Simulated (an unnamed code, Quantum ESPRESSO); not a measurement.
# Complex bands of KZnF3, cubic perovskite type, lattice constant set to 4.068 Å, part 4 of 4

Aim: how fast states decay in the gap of KZnF3, cubic perovskite type, lattice constant set to 4.068 Å.

Quantum ESPRESSO 7.5; plane-wave DFT, LDA, GBRV ultrasoft pseudopotentials; cross-check by the unnamed code with PAW datasets.

So far. Step 2 (Ground state): The run needed 10 iterations to bring the estimated error under 1e-09 Ry.

### Step 6. The same in the unnamed code

As a check, the same structure is run in the unnamed code.

Level of this step: plane-wave DFT, LDA, unnamed-code PAW (unnamed code).

File input.yaml:

```yaml
crystal:
  lattice:
    - [4.068, 0.0, 0.0]
    - [0.0, 4.068, 0.0]
    - [0.0, 0.0, 4.068]
  atoms:
    - { symbol: K, position: [0.0, 0.0, 0.0] }
    - { symbol: F, position: [0.5, 0.5, 0.0] }
    - { symbol: Zn, position: [0.5, 0.5, 0.5] }
    - { symbol: F, position: [0.5, 0.0, 0.5] }
    - { symbol: F, position: [0.0, 0.5, 0.5] }
kpoints:
  mp_grid: { grid: [6, 6, 6] }
hamiltonian:
  xc: lda
scf:
  occupations: { method: fixed }
  convergence: { dr2_threshold: 1.0e-09 }
output:
  transmission:
    leads: [[0, 0]]
    kpoints: [[0, 0], [0.5, 0], [0.5, 0.5], [0.25, 0]]
    e_range: [-1.92, 7.44]
    de: 0.24
```

On the command line:

```sh
> dft run input.yaml --threads 2 --pin off --max-ram 4096MiB --backend cpu --events-out ev --progress --plain --runs-dir out
```

Numbers of over 12 decimals in the logs are rounded to 6 here.

Output:

```text
Engine: dft, x86_64-unknown-linux-gnu
Pseudopotentials: kind: paw
Pseudopotential: K, paw, valence charge 9, recommended cutoff 420 eV (normal), K.paw
Pseudopotential: F, paw, valence charge 7, recommended cutoff 420 eV (normal), F.paw
Pseudopotential: Zn, paw, valence charge 12, recommended cutoff 420 eV (normal), Zn.paw
Functional definition: SPW92
  exchange = slater_x
  correlation = pw_c
Crystal: 5 atoms, lattice volume = 67.320 Å³
Basis set: ecut = 420 eV, 1357 PW (Γ)
Bands: 26, of which v1, the nominal top of the filled ones, is band 21 counted from 1 (20 counted from 0)
Symmetry: 48 space group operations
Space group: Pm-3m (ITA 221), of the structure as read, at distance tolerance 4.1e-5 Å
k-points: 20 of 216
Non-local potential: K, projectors of the file, l = 0: 3, l = 1: 2, l = 2: 2
Non-local potential: F, projectors of the file, l = 0: 2, l = 1: 2, l = 2: 1
Non-local potential: Zn, projectors of the file, l = 0: 2, l = 1: 2, l = 2: 3, l = 3: 1
PAW form: soft (Blöchl's): semilocal exchange-correlation on the pseudo side does not see the compensation charge
PAW frozen core: K, regenerated for the run's functional, and the local potential with it (the file was generated under x = pbe(κ = 0.804, μ = 0.219515), c = pbe(β = 0.066725))
PAW frozen core: F, regenerated for the run's functional, and the local potential with it (the file was generated under x = pbe(κ = 0.804, μ = 0.219515), c = pbe(β = 0.066725))
PAW frozen core: Zn, regenerated for the run's functional, and the local potential with it (the file was generated under x = pbe(κ = 0.804, μ = 0.219515), c = pbe(β = 0.066725))
PAW one-centre angular grid: K, 110 points (default); XC on 64 Gauss nodes
PAW one-centre angular grid: F, 110 points (default); XC on 64 Gauss nodes
PAW one-centre angular grid: Zn, 590 points (default); XC on 64 Gauss nodes
Initial density: superposition of atomic densities (neutral atoms: chi_scale 0, normalization atom), corrected by the library's trained network
Initial wavefunctions: pseudopotential atomic-orbital guess
Functional: x = slater, c = lda
SCF iter   1: F=—  HF=-7128.407144 eV  |F-HF|=—  |Δ(HF+E_count)|=         —  Δρ=2.09e-2  dr2=2.05e-1  ethr=1.77e-3  ⟨swp⟩=4.5  Hψ=2233  notcnv=0  defer=41
preconditioner: auto → Resta (q_TF=auto, 2.522 Å⁻¹)  ε∞=4.1  [insulator: Δε(μ)=3.376 eV  Ē_g=16.725 eV  n_scr=18 (ndim 8)  ℏωp=29.3 eV  f_vac=0.051  ε∞_Penn≈4.1]
SCF iter   2: F=—  HF=-7128.348307 eV  |F-HF|=—  |Δ(HF+E_count)|=   5.88e-2  Δρ=5.36e-3  dr2=6.42e-3  ethr=4.88e-4  ⟨swp⟩=2.0  Hψ=1067  notcnv=0  defer=52
SCF iter   3: F=—  HF=-7128.346648 eV  |F-HF|=—  |Δ(HF+E_count)|=   1.66e-3  Δρ=2.40e-3  dr2=2.19e-3  ethr=1.53e-5  ⟨swp⟩=2.5  Hψ=858  notcnv=0  defer=53
SCF iter   4: F=—  HF=-7128.346196 eV  |F-HF|=—  |Δ(HF+E_count)|=   4.52e-4  Δρ=1.14e-3  dr2=4.66e-4  ethr=5.22e-6  ⟨swp⟩=1.4  Hψ=512  notcnv=0  defer=47
SCF iter   5: F=—  HF=-7128.346060 eV  |F-HF|=—  |Δ(HF+E_count)|=   1.36e-4  Δρ=2.35e-4  dr2=2.94e-5  ethr=1.11e-6  ⟨swp⟩=2.2  Hψ=790  notcnv=0  defer=36
SCF iter   6: F=—  HF=-7128.346055 eV  |F-HF|=—  |Δ(HF+E_count)|=   5.55e-6  Δρ=4.31e-5  dr2=1.54e-6  ethr=7.01e-8  ⟨swp⟩=2.8  Hψ=942  notcnv=0  defer=20
SCF iter   7: F=—  HF=-7128.346057 eV  |F-HF|=—  |Δ(HF+E_count)|=   2.64e-6  Δρ=7.87e-6  dr2=7.37e-8  ethr=3.66e-9  ⟨swp⟩=2.0  Hψ=896  notcnv=0  defer=20
SCF iter   8: F=—  HF=-7128.346057 eV  |F-HF|=—  |Δ(HF+E_count)|=   5.49e-9  Δρ=2.16e-6  dr2=4.48e-9  ethr=1.75e-10  ⟨swp⟩=2.2  Hψ=776  notcnv=0  defer=20
SCF iter   9: F=-7128.346057 eV  HF=-7128.346057 eV  |F-HF|=3.82e-11  |Δ(HF+E_count)|=   1.20e-9  Δρ=4.96e-7  dr2=1.02e-10  ethr=2.38e-12  ⟨swp⟩=8.0  Hψ=1939  notcnv=0
SCF 1 converged in 9 iterations: F = -7128.346057 eV  dr2 = 1.02e-10
  greatest PAW one-centre occupation: 0.994 electrons in one spin orbital (limit 2), on the Zn atom at site 2 (counted from 0), in its partial waves of l = 2
transmission: 6 of 24 steps passed
transmission: 12 of 24 steps passed
transmission: 18 of 24 steps passed
transmission: 24 of 24 steps passed
SCF converged after 9 iterations
Free energy (F): -7128.346057 eV
Harris-Foulkes:  -7128.346057 eV  (|F-HF|=3.82e-11)
Internal energy: -7128.346057 eV  (E = F + TS)
E sigma→0 (E₀):  -7128.346057 eV
Fermi energy:    3.529197 eV
--- Per-component energies (eV) ---
  E_band       = -170.552020
  E_kinetic    = 999.600357
  E_local      = -4073.946770  (includes V_loc(G=0)·N_el)
  E_nonlocal   = 869.099876
  E_hartree    = 1598.344723
  E_xc         = -500.522115
  E_vxc        = -517.695716  (∫ρ·V_xc dr)
  E_paw        = -3070.062668  (= ΣΔE_a)
  E_vpaw       = -644.304892  (= ΣTr[D̂ρ^β])
  E_aug_tail   = 0.005799  (compensation charges beyond the density's cutoff)
  E_ewald      = -2953.019655
  E_core_change = 2.154396  (= ΣΔE_core)
  E_smearing   = -0.000000  (= −TS)
  E_closure    = -0.000000  (closes the sum)
  Σ components = -7128.346057   (vs F -7128.346057, Δ=0.00e0)
--- Band table (eV; the first three rows and the last of 20) ---
  k-point 0: bands = [... 17 lower, 1.6195, 1.8175, 1.8175, 1.8175, 7.1252, 12.1065, 12.1065, 12.5865, ... 1 higher]
  k-point 1: bands = [... 17 lower, 1.6455, 1.7565, 1.8281, 1.8281, 7.6683, 12.2728, 12.3335, 12.8942, ... 1 higher]
  k-point 2: bands = [... 17 lower, 1.6542, 1.8215, 1.8853, 1.8853, 8.9414, 12.0991, 12.8137, 14.0615, ... 1 higher]
  k-point 19: bands = [... 17 lower, 2.1991, 2.1991, 3.5292, 3.5292, 11.8096, 11.8096, 11.8096, 13.4772, ... 1 higher]
--- Transmission ---
  basis      : 145 plane waves across, 6 finite elements along
  points     : 4, as listed
  energies   : 40 from -1.920000 to 7.440000 eV about the Fermi level, 0.240000 eV apart; the leads are filled to 1.797995 eV, and channels, transmission and decay are at 1.680000 eV
  crystal 0  : K1F3Zn1, at the sites [0, 0], period 4.0680 Å: whole cells are its period
    offset         : up to 0.0000 Å between an atom of the period and one for which it stands
    channels       : 0.000000e0 a spin
    conductance    : none, the energies end too early or step too widely for 300 K: set another output.transmission.e_range or a lower de, or, where they end at an eighth of basis.ecutwfc, a higher one
    slowest decay  : 0.4139 /Å at (0.0000, 0.0000)
```

The job ended after 9.5 s (2 threads of Intel Xeon 6975P-C (Granite Rapids), shared host; peak memory 0.55 GiB; 18 s of CPU time).

Read from the output:

```
free energy                                      : -7128.3461 eV
gap by band count                                : 3.596 eV
symmetry operations                              : 48
slowest decay at the grid energy nearest mid-gap : 0.4139 Å⁻¹
peak of the smallest κ at the zone centre        : 0.4763 Å⁻¹
energy of the peak at the zone centre            : 0.24 eV
peak of the smallest κ at (1/2, 0)               : 0.8720 Å⁻¹
peak of the smallest κ at (1/4, 0)               : 0.7920 Å⁻¹
valence top, on the run's zero                   : 3.529 eV
```

K across = (0, 0) in the cell's reciprocal vectors; values within 0.0025 1/Å of each other count once, columns are sorted by size at each energy, a dash where no further value was kept. Im kz of the slowest decaying states against energy, zero at the highest filled level of the SCF mesh:

| energy (eV) | decay 1 (Å⁻¹) | decay 2 (Å⁻¹) | decay 3 (Å⁻¹) |
| --- | --- | --- | --- |
| -1.92 | 0.126 | 0.208 | 0.382 |
| -1.68 | 0.136 | 0.401 | 0.425 |
| -1.20 | 0.382 | 0.481 | 0.615 |
| -0.96 | 0.421 | 0.594 | 0.674 |
| -0.72 | 0.446 | 0.694 | 0.712 |
| -0.24 | 0.472 | 0.764 | 0.887 |
| 0.00 | 0.476 | 0.783 | 0.946 |
| 0.24 | 0.476 | 0.797 | 0.963 |
| 0.72 | 0.467 | 0.818 | 0.991 |
| 0.96 | 0.457 | 0.824 | 0.978 |
| 1.20 | 0.446 | 0.829 | 0.959 |
| 1.68 | 0.414 | 0.834 | 0.922 |
| 1.92 | 0.394 | 0.834 | 0.904 |
| 2.16 | 0.371 | 0.833 | 0.887 |
| 2.64 | 0.312 | 0.827 | 0.854 |
| 2.88 | 0.274 | 0.823 | 0.838 |
| 3.36 | 0.162 | 0.805 | 0.811 |
| 3.60 | 0.789 | 0.803 | 0.961 |
| 3.84 | 0.772 | 0.794 | 0.945 |
| 4.32 | 0.738 | 0.774 | 0.914 |
| 4.56 | 0.720 | 0.762 | 0.898 |
| 4.80 | 0.702 | 0.749 | 0.881 |
| 5.28 | 0.663 | 0.720 | 0.846 |
| 5.52 | 0.642 | 0.703 | 0.828 |
| 5.76 | 0.620 | 0.684 | 0.808 |
| 6.24 | 0.572 | 0.642 | 0.767 |
| 6.48 | 0.0717 | 0.546 | 0.618 |
| 6.72 | 0.116 | 0.518 | 0.592 |
| 7.20 | 0.148 | 0.456 | 0.528 |
| 7.44 | 0.147 | 0.420 | 0.489 |

K across = (0, 0) in the cell's reciprocal vectors. Table of Re kz of states that move upwards by energy, zero at the highest filled level of the SCF mesh:

| energy (eV) | channel 1 (Å⁻¹) | channel 2 (Å⁻¹) | channel 3 (Å⁻¹) |
| --- | --- | --- | --- |
| -1.92 | -0.0987 | - | - |
| -1.44 | - | - | - |
| -0.96 | - | - | - |
| -0.48 | - | - | - |
| -0.24 | - | - | - |
| 0.00 | - | - | - |
| 0.24 | - | - | - |
| 0.72 | - | - | - |
| 1.20 | - | - | - |
| 1.68 | - | - | - |
| 2.16 | - | - | - |
| 2.64 | - | - | - |
| 2.88 | - | - | - |
| 3.36 | - | - | - |
| 3.84 | 0.170 | - | - |
| 4.32 | 0.301 | - | - |
| 4.80 | 0.400 | - | - |
| 5.28 | 0.491 | - | - |
| 5.76 | 0.581 | - | - |
| 6.00 | 0.632 | - | - |
| 6.48 | - | - | - |
| 6.96 | - | - | - |
| 7.44 | - | - | - |

K across = (1/2, 0) in the cell's reciprocal vectors; values within 0.0025 1/Å of each other count once, columns are sorted by size at each energy, a dash where no further value was kept. Im kz of the slowest decaying states against energy, zero at the highest filled level of the SCF mesh:

| energy (eV) | decay 1 (Å⁻¹) | decay 2 (Å⁻¹) | decay 3 (Å⁻¹) |
| --- | --- | --- | --- |
| -1.92 | 0.205 | 0.274 | 0.609 |
| -1.68 | 0.0517 | 0.184 | 0.313 |
| -1.20 | 0.276 | 0.680 | 0.684 |
| -0.96 | 0.414 | 0.774 | 0.778 |
| -0.72 | 0.499 | 0.825 | 0.834 |
| -0.24 | 0.614 | 0.882 | 0.913 |
| 0.00 | 0.0285 | 0.656 | 0.899 |
| 0.24 | 0.228 | 0.693 | 0.912 |
| 0.72 | 0.388 | 0.753 | 0.926 |
| 0.96 | 0.446 | 0.778 | 0.929 |
| 1.20 | 0.498 | 0.800 | 0.930 |
| 1.68 | 0.592 | 0.838 | 0.925 |
| 1.92 | 0.638 | 0.853 | 0.920 |
| 2.16 | 0.685 | 0.868 | 0.913 |
| 2.64 | 0.787 | 0.892 | 0.895 |
| 2.88 | 0.848 | 0.884 | 0.902 |
| 3.36 | 0.858 | 0.919 | 1.01 |
| 3.60 | 0.844 | 0.926 | 0.967 |
| 3.84 | 0.828 | 0.908 | 0.932 |
| 4.32 | 0.777 | 0.792 | 0.941 |
| 4.56 | 0.713 | 0.772 | 0.945 |
| 4.80 | 0.652 | 0.752 | 0.947 |
| 5.28 | 0.528 | 0.705 | 0.939 |
| 5.52 | 0.462 | 0.680 | 0.916 |
| 5.76 | 0.389 | 0.653 | 0.893 |
| 6.24 | 0.175 | 0.591 | 0.844 |
| 6.48 | 0.556 | 0.817 | 0.952 |
| 6.72 | 0.518 | 0.789 | 0.951 |
| 7.20 | 0.425 | 0.727 | 0.933 |
| 7.44 | 0.366 | 0.693 | 0.908 |

K across = (1/2, 1/2) in the cell's reciprocal vectors; values within 0.0025 1/Å of each other count once, columns are sorted by size at each energy, a dash where no further value was kept. The Im kz of the slowest decaying states by energy, zero at the highest filled level of the SCF mesh:

| energy (eV) | decay 1 (Å⁻¹) | decay 2 (Å⁻¹) | decay 3 (Å⁻¹) |
| --- | --- | --- | --- |
| -1.92 | 0.745 | 1.22 | 1.38 |
| -1.68 | 0.383 | 0.660 | 1.08 |
| -1.44 | 0.536 | 0.766 | 0.911 |
| -1.20 | 0.231 | 0.624 | 0.836 |
| -0.96 | 0.364 | 0.685 | 1.07 |
| -0.72 | 0.445 | 0.733 | 1.13 |
| -0.48 | 0.504 | 0.772 | 1.17 |
| -0.24 | 0.550 | 0.805 | 1.19 |
| 0.00 | 0.0131 | 0.284 | 0.588 |
| 0.24 | 0.184 | 0.619 | 0.859 |
| 0.72 | 0.311 | 0.667 | 0.903 |
| 0.96 | 0.355 | 0.686 | 0.922 |
| 1.20 | 0.393 | 0.701 | 0.939 |
| 1.44 | 0.426 | 0.714 | 0.955 |
| 1.68 | 0.455 | 0.725 | 0.970 |
| 1.92 | 0.482 | 0.733 | 0.983 |
| 2.16 | 0.506 | 0.739 | 0.995 |
| 2.40 | 0.528 | 0.744 | 1.01 |
| 2.64 | 0.549 | 0.747 | 1.02 |
| 2.88 | 0.568 | 0.748 | 1.03 |
| 3.12 | 0.586 | 0.747 | 1.03 |
| 3.36 | 0.603 | 0.745 | 1.04 |
| 3.60 | 0.619 | 0.741 | 1.05 |
| 3.84 | 0.634 | 0.736 | 1.05 |
| 4.08 | 0.648 | 0.729 | 1.05 |
| 4.32 | 0.662 | 0.720 | 1.06 |
| 4.56 | 0.675 | 0.710 | 1.06 |
| 4.80 | 0.688 | 0.698 | 1.05 |
| 5.28 | 0.669 | 0.713 | 0.992 |
| 5.52 | 0.652 | 0.726 | 0.963 |
| 5.76 | 0.632 | 0.738 | 0.935 |
| 6.00 | 0.610 | 0.751 | 0.905 |
| 6.24 | 0.585 | 0.764 | 0.876 |
| 6.48 | 0.558 | 0.776 | 0.846 |
| 6.72 | 0.526 | 0.788 | 0.815 |
| 6.96 | 0.491 | 0.783 | 0.799 |
| 7.20 | 0.451 | 0.740 | 0.751 |
| 7.44 | 0.403 | 0.579 | 0.717 |

K across = (1/4, 0) in the cell's reciprocal vectors; values within 0.0025 1/Å of each other count once, columns are sorted by size at each energy, a dash where no further value was kept. The Im kz of the slowest decaying states by energy, zero at the highest filled level of the SCF mesh:

| energy (eV) | decay 1 (Å⁻¹) | decay 2 (Å⁻¹) | decay 3 (Å⁻¹) |
| --- | --- | --- | --- |
| -1.92 | 0.221 | 0.225 | 0.551 |
| -1.44 | 0.199 | 0.490 | 0.600 |
| -0.96 | 0.450 | 0.745 | 0.751 |
| -0.48 | 0.260 | 0.549 | 0.802 |
| -0.24 | 0.433 | 0.561 | 0.818 |
| 0.00 | 0.565 | 0.828 | 0.920 |
| 0.24 | 0.623 | 0.833 | 0.937 |
| 0.72 | 0.720 | 0.826 | 0.970 |
| 1.20 | 0.792 | 0.806 | 0.988 |
| 1.68 | 0.732 | 0.888 | 0.943 |
| 2.16 | 0.660 | 0.913 | 0.972 |
| 2.64 | 0.587 | 0.888 | 1.06 |
| 2.88 | 0.550 | 0.876 | 1.06 |
| 3.36 | 0.471 | 0.850 | 1.04 |
| 3.84 | 0.380 | 0.822 | 0.994 |
| 4.32 | 0.259 | 0.789 | 0.956 |
| 4.80 | 0.753 | 0.916 | 1.01 |
| 5.28 | 0.713 | 0.875 | 1.00 |
| 5.76 | 0.668 | 0.830 | 0.994 |
| 6.00 | 0.644 | 0.807 | 0.990 |
| 6.48 | 0.591 | 0.756 | 0.979 |
| 6.96 | 0.0388 | 0.531 | 0.697 |
| 7.44 | 0.140 | 0.460 | 0.629 |

### Step 7. By hand

T falls as exp(−2κd). With κ = 0.401 1/Å, 10 Å of barrier pass exp(−2 × 0.401 × 10) = 3.3e-4 of that channel, interfaces aside.

### Step 8. Results

| Quantity | Value |
| --- | --- |
| gap on the SCF mesh | 3.57 eV |
| smallest κ at mid-gap among the four k points, at the zone centre | 0.401 Å⁻¹ |
| peak of the smallest κ in the stop band at the zone centre | 0.473 Å⁻¹ |
| peak of the smallest κ in the stop band at (1/2, 0) | 0.871 Å⁻¹ |
| peak of the smallest κ in the stop band at (1/4, 0) | 0.791 Å⁻¹ |
| energy of the peak at the zone centre, over the highest filled level | 0.00 eV |
| peak at the zone centre by the unnamed code | 0.476 Å⁻¹ |

What this shows: With a gap of 3.57 eV on the mesh, the smallest κ at mid-gap among the four k points, at the zone centre is 0.401 Å⁻¹ (LDA, GBRV ultrasoft). For a barrier with the Fermi level at mid-gap the slowest state found, at the zone centre, loses a factor of ten in probability every 2.9 Å or so. Stop bands away from the zone centre are mostly wider than the gap, so their peaks can lie above the conduction bottom. At the zone centre pwcond's peak is 0.473 and the unnamed code's 0.476 1/Å, 1 % apart. A semilocal gap is too small, often by a third to a half and by more in narrow-gap crystals, so real barriers decay faster.

[Logs are printed without paths, hosts, clocks, repeated set-up lines and the standing remarks that a program may print on its own settings, such as how far it seeks lower states.]

[Hosts, paths, dates, database ids (printed as entryN), source tags and the programs' standing remarks are cut or masked in the printed files.]

[Maps of the electrostatic potential energy from the unnamed code leave out the sawtooth potential of an applied field or a dipole correction, so their vacuum need not be flat; planar profiles and work functions include it.]
